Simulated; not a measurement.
# Simulated STM of Pb(310), part 4 of 4

What would an STM show on Pb(310) at several biases?

Plane-wave DFT, LDA, built-in PAW (the session's first sound run).

So far, work function, upper face (eV): step 2 (relaxation, LDA) 4.04; step 3 (band densities for the images, LDA) 4.05; step 4 (another functional: hamiltonian.xc = "rpbe") 3.61; step 5 (another functional: hamiltonian.xc = "r2scan") 3.82.

## Step 7: The same run with other settings

Level of this step: plane-wave DFT, LDA, built-in PAW; Tersoff-Hamann images.

An input spoilt on purpose, to show how the run answers: it repeats the earlier run that gave the images with scf.max_iter to 5; its output block differs too.

input.yaml

```yaml
crystal:
  lattice:
    - [4.95, 0.0, 0.0]
    - [0.0, 7.82663721, 0.0]
    - [0.0, 0.0, 25.6093009298]
  atoms:
    - { symbol: Pb, position: [0.5, 0.9, 0.331910661] }
    - { symbol: Pb, position: [0.0, 0.2, 0.362472359] }
    - { symbol: Pb, position: [0.5, 0.5, 0.393034057] }
    - { symbol: Pb, position: [0.0, 0.8, 0.423595755] }
    - { symbol: Pb, position: [0.5, 0.0984892817, 0.4447371657] }
    - { symbol: Pb, position: [0.0, 0.3991096361, 0.4755154767] }
    - { symbol: Pb, position: [0.5, 0.6933805367, 0.5137020866] }
    - { symbol: Pb, position: [0.0, -0.0056957999, 0.5375014072] }
    - { symbol: Pb, position: [0.5, 0.2973867561, 0.5670003035] }
    - { symbol: Pb, position: [0.0, 0.5949323729, 0.5952138639] }
    - { symbol: Pb, position: [0.5, 0.9155007623, 0.6232163711] }
    - { symbol: Pb, position: [0.0, 0.2038681212, 0.645660805] }
kpoints:
  mp_grid: { grid: [12, 8, 1] }
hamiltonian:
  xc: lda
scf:
  occupations: { method: fermi_dirac, width: 0.05 }
  convergence: { dr2_threshold: 1.0e-09 }
  n_extra_bands: 25
  max_iter: 5
efield:
  axis: 3
  dipole_correction: true
  ramp_position: 0.97
  ramp_width: 0.06
output:
  band_densities: [{ e_range: [-0.4, 0] }, { e_range: [0, 0.4] }]
  write_potential: true
  write_density: true
  volumetric_format: npy
```

The run is started by

```console
> dft run input.yaml --threads 4 --pin off --max-ram 6144MiB --backend cpu --events-out ev --progress --plain --runs-dir out
```

Numbers of over 12 decimals in the logs are rounded to 6 here.

Output:

```text
scf.n_extra_bands = 25 over 84 filled bands (N_el = 168.0): the run solves 109 bands
Engine: dft, x86_64-unknown-linux-gnu
Pseudopotentials: kind: paw
Pseudopotential: Pb, paw, valence charge 14, recommended cutoff 420 eV (normal), Pb.paw
Functional definition: SPW92
  exchange = slater_x
  correlation = pw_c
Crystal: 12 atoms, lattice volume = 992.152 Å³
Basis set: ecut = 420 eV, 19359 PW (Γ)
Bands: 109, of which v1, the nominal top of the filled ones, is band 84 counted from 1 (83 counted from 0)
Symmetry: 2 space group operations
Space group: Pm (ITA 6), of the structure as read, at distance tolerance 1.0e-4 Å
k-points: 35 of 96 (time reversal used)
Non-local potential: Pb, projectors of the file, l = 0: 2, l = 1: 2, l = 2: 2, l = 3: 2
PAW form: soft (Blöchl's): semilocal exchange-correlation on the pseudo side does not see the compensation charge
PAW frozen core: Pb, regenerated for the run's functional, and the local potential with it (the file was generated under x = pbe(κ = 0.804, μ = 0.219515), c = pbe(β = 0.066725))
PAW one-centre angular grid: Pb, 590 points (default); XC on 64 Gauss nodes
Initial density: superposition of atomic densities (neutral atoms: chi_scale 0, normalization atom), corrected by the library's trained network
Initial wavefunctions: pseudopotential atomic-orbital guess
Functional: x = slater, c = lda
SCF iter   1: F=—  HF=-139225.510103 eV  |F-HF|=—  |Δ(HF+E_count)|=         —  Δρ=3.15e-3  dr2=8.20e-2  ethr=1.77e-3  p=-0.010 e·Å  D=-1.75e-3 V/Å  ΔV_dip=0.04 eV  dr2_dipole=3.90e-5  V_vac-E_F(+/−)=4.00/3.96 eV  ⟨swp⟩=7.5  Hψ=17911  notcnv=0  defer=312
efield: sawtooth ramp at fractional position 0.9700 (set: `efield.ramp_position`, or a place that a band, a saddle search or an elastic batch's reference lends), width 0.0600; the density the first Hamiltonian is built on has a dipole p = -0.010 e·Å; the dipole correction subtracts the counter field D = -1.75e-3 V/Å, which shifts the + side's vacuum level by +0.04 eV against the − side's; the planar-averaged density in the ramp window peaks in size at 6.3e-6 e/Å³
preconditioner: auto → LDOS  [metal: Δε(μ)=0.023 eV  Ē_g=16.365 eV  σ=0.050 eV  W_gap=0.12  n_scr=138 (ndim 8)  ℏωp=15.3 eV  f_vac=0.582  D(μ)=8.45/eV (n_scr^D=24)  β→1.0]
SCF iter   2: F=—  HF=-139225.502570 eV  |F-HF|=—  |Δ(HF+E_count)|=   7.53e-3  Δρ=1.54e-3  dr2=2.13e-2  ethr=4.88e-5  p=-0.011 e·Å  D=-2.02e-3 V/Å  ΔV_dip=0.05 eV  dr2_dipole=3.60e-5  V_vac-E_F(+/−)=4.04/3.99 eV  ⟨swp⟩=2.0  Hψ=7756  notcnv=0  defer=469
SCF iter   3: F=—  HF=-139225.493909 eV  |F-HF|=—  |Δ(HF+E_count)|=   8.66e-3  Δρ=3.30e-4  dr2=1.70e-3  ethr=1.27e-5  p=-0.011 e·Å  D=-2.02e-3 V/Å  ΔV_dip=0.05 eV  dr2_dipole=8.90e-6  V_vac-E_F(+/−)=4.04/3.99 eV  ⟨swp⟩=12.1  Hψ=30895  notcnv=0
SCF iter   4: F=—  HF=-139225.493731 eV  |F-HF|=—  |Δ(HF+E_count)|=   1.78e-4  Δρ=8.42e-5  dr2=1.14e-4  ethr=1.01e-6  p=-0.011 e·Å  D=-2.05e-3 V/Å  ΔV_dip=0.05 eV  dr2_dipole=6.14e-7  V_vac-E_F(+/−)=4.04/3.99 eV  ⟨swp⟩=7.6  Hψ=17697  notcnv=0
SCF iter   5: F=—  HF=-139225.493713 eV  |F-HF|=—  |Δ(HF+E_count)|=   1.83e-5  Δρ=2.34e-5  dr2=8.51e-6  ethr=6.79e-8  p=-0.011 e·Å  D=-2.06e-3 V/Å  ΔV_dip=0.05 eV  dr2_dipole=1.24e-7  V_vac-E_F(+/−)=4.04/3.99 eV  ⟨swp⟩=6.2  Hψ=13855  notcnv=0
Error: did not converge after 5 iterations: dr2 = 8.51e-6 (threshold 1.00e-9), under the density mixer `msr1`, which `scf.mixing.algorithm: auto` chose by the deck's other keys (type `scf.mixing.algorithm: msr1` to keep it); raise `scf.max_iter`, which need not help a stalled SCF, or adjust the mixing (`scf.mixing`) or, under a smearing, its width (`scf.occupations.width`, in either direction: another width is another result); this SCF holds its density and magnetisation to the symmetry operations that it keeps, and cannot end on a state that breaks one of them: if the state sought breaks one, re-run with `crystal.symmetry.detect: [rest of the remark cut]
```

Wall time 69 s (4 threads of Intel Xeon Platinum 8488C (Sapphire Rapids), shared host); peak memory 3.7 GiB.

Residual by cycle:

cycle, log10 residual and a bar from the least value:
```
        1       -1.1 ##############################
        2       -1.7 ##########################
        3       -2.8 #################
        4       -3.9 ########
        5       -5.1
```

The run stopped without converging, so none of its numbers is a property of the system.

After 5 cycles the residual stands at 8.5e-6. The cap of 5 cycles in the input ended the loop.

The program's message: “Error: did not converge after 5 iterations: dr2 = 8.51e-6 (threshold 1.00e-9), under the density mixer `msr1`, which `scf.mixing.algorithm: auto` chose by the deck's other keys (type `scf.mixing.algor …”

The fault put into the input: too few SCF iterations.

## Step 8: Summary of results

- work function: 4.05 eV
- filled states, sample bias -0.05 V, setpoint the mean density at 3 Å: corrugation 1.1 Å, highest over Pb
- filled states, sample bias -0.05 V, setpoint the mean density at 4.5 Å: corrugation 0.68 Å, highest over Pb
- filled states, sample bias -0.4 V, setpoint the mean density at 3 Å: corrugation 1.2 Å, highest over Pb
- filled states, sample bias -0.4 V, setpoint the mean density at 4.5 Å: corrugation 0.75 Å, highest over Pb
- filled states, sample bias -1.2 V, setpoint the mean density at 3 Å: corrugation 1.3 Å, highest over Pb
- filled states, sample bias -1.2 V, setpoint the mean density at 4.5 Å: corrugation 0.84 Å, highest over Pb
- empty states, sample bias +0.05 V, setpoint the mean density at 3 Å: corrugation 1.3 Å, highest over Pb
- empty states, sample bias +0.05 V, setpoint the mean density at 4.5 Å: corrugation 1.0 Å, highest over Pb
- empty states, sample bias +0.4 V, setpoint the mean density at 3 Å: corrugation 1.5 Å, highest over Pb
- empty states, sample bias +0.4 V, setpoint the mean density at 4.5 Å: corrugation 1.1 Å, highest over Pb
- empty states, sample bias +1.2 V, setpoint the mean density at 3 Å: corrugation 1.4 Å, highest over Pb
- empty states, sample bias +1.2 V, setpoint the mean density at 4.5 Å: corrugation 0.91 Å, highest over Pb

What this shows: The bright spots lie over Pb in the filled states and over Pb in the empty states, with corrugations from 0.68 to 1.5 Å. Between 3 and 5 Å the density falls as exp(−2κz) with κ from 1.00 to 1.15 Å⁻¹, so the current drops by a factor of 7.4 to 10 per ångström. On this stepped face the corrugation is mostly the profile of the step. Windows of 0.1 eV or less hold few states of the mesh, so their images are sensitive to sampling. The Tersoff-Hamann model takes an s-wave tip and leaves out forces between tip and sample. The in-plane cell was held at the value typed in, not relaxed. Spin-orbit coupling is left out, which matters for the bands of elements this heavy.

[Logs are printed without paths, hosts, clocks, repeated set-up lines and the standing remarks that a program may print on its own settings, such as how far it seeks lower states.]

[Hosts, paths, dates, database ids (printed as entryN), source tags and the programs' standing remarks are cut or masked in the printed files.]
